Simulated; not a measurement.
## KTaSe3 (built on the sites of a database entry of KTaO3), mode at q = (-0.5, -0.5, -0.5) of 50.9i cm⁻¹, pattern of space group no. 74: energy from the parent against largest atomic shift, fitted and tested on a withheld row

System: KTaSe3 (built on the sites of a database entry of KTaO3), mode at q = (-0.5, -0.5, -0.5) of 50.9i cm⁻¹, pattern of space group no. 74, 2 K, 2 Ta and 6 Se in the cell. Cell as run: a = 7.068, b = 7.068, c = 7.068 Å, angles 90.0, 60.0, 60.0°, 10 atoms. From the study “KTaSe3 (built on the sites of a database entry of KTaO3): following an unstable mode”.

Method: DFT LDA, scalar-relativistic, plane waves, PAW. Settings shared by all rows: cutoff 420 eV, 6×6×6 k-mesh, Methfessel-Paxton occupations, smearing width 0.15 eV. Each path keeps the symmetry of its pattern, so a lower phase may lie along a pattern not tried. Spin-orbit coupling is left out, which can matter for the heavy elements here. The starting cell was built on a prototype and not taken from a measurement, so the phase need not exist.

Computed values, one withheld:

```tsv
largest atomic shift (Å)	energy from the parent (meV/atom)
0	0.00
0.04	-0.14
0.08	-0.57
0.14	-1.76
0.22	-4.32
0.32	?
0.45	-14.86
0.6	-10.03
```

What energy from the parent should the row at largest atomic shift = 0.32 Å hold? Fit a suitable law to the other rows.

**Law.** Measured from the parent, where it is zero, the energy is expanded in even powers of the amplitude, as for a mode whose two signs are alike. In symbols, E = c2 u² + c4 u⁴ + c6 u⁶, with energy from the parent in meV/atom.

**Fit.** Least squares on 6 rows gives c2 = -88.5781, c4 = -45.3032 and c6 = 594.336.

```tsv
largest atomic shift (Å)	computed	fit	computed − fit
0.04	-0.14	-0.142	0.002
0.08	-0.57	-0.569	-0.001
0.14	-1.76	-1.749	-0.011
0.22	-4.32	-4.326	0.006
0.45	-14.86	-14.860	0.000
0.6	-10.03	-10.030	0.000
```

The quadratic term is negative, so the parent is unstable along this mode; the fit's minimum lies at u = 0.5 Å, 15.7 meV/atom down.

**Prediction.** At largest atomic shift = 0.32 Å the law predicts -8.907 meV/atom. The computed value is -8.90 meV/atom, within one unit of its last digit of the prediction. The row lies between fitted rows, so this is an interpolation. The miss is of the size of the rounding of the printed values.

Wall times in the study that this comes from, which may hold more runs than are used here (LDA, KTaSe3, cutoff 420 eV), all on 8 threads of AMD EPYC 9R45 (Zen 5), shared host:

| run | atoms | k-mesh | q-mesh | runs | wall time |
| --- | --- | --- | --- | --- | --- |
| SCF | 5 | 4×4×4 | – | 1 | 0.3 s |
| cell relaxation | 5 | 6×6×6 | – | 3 | 1.3 to 3.2 s each |
| DFPT phonons | 5 | 6×6×6 | – | 1 | 8.2 s |
| DFPT phonons | 5 | 6×6×6 | 2×2×2 | 1 | 39 s |
| SCF | 10 | 6×6×6 | – | 25 | 1.1 to 3.7 s each |
| cell relaxation | 10 | 6×6×6 | – | 2 | 15 to 16 s each |

[Logs are printed without paths, hosts, clocks, repeated set-up lines and the standing remarks that a program may print on its own settings, such as how far it seeks lower states.]

[Hosts, paths, dates, database ids (printed as entryN), source tags and the programs' standing remarks are cut or masked in the printed files.]
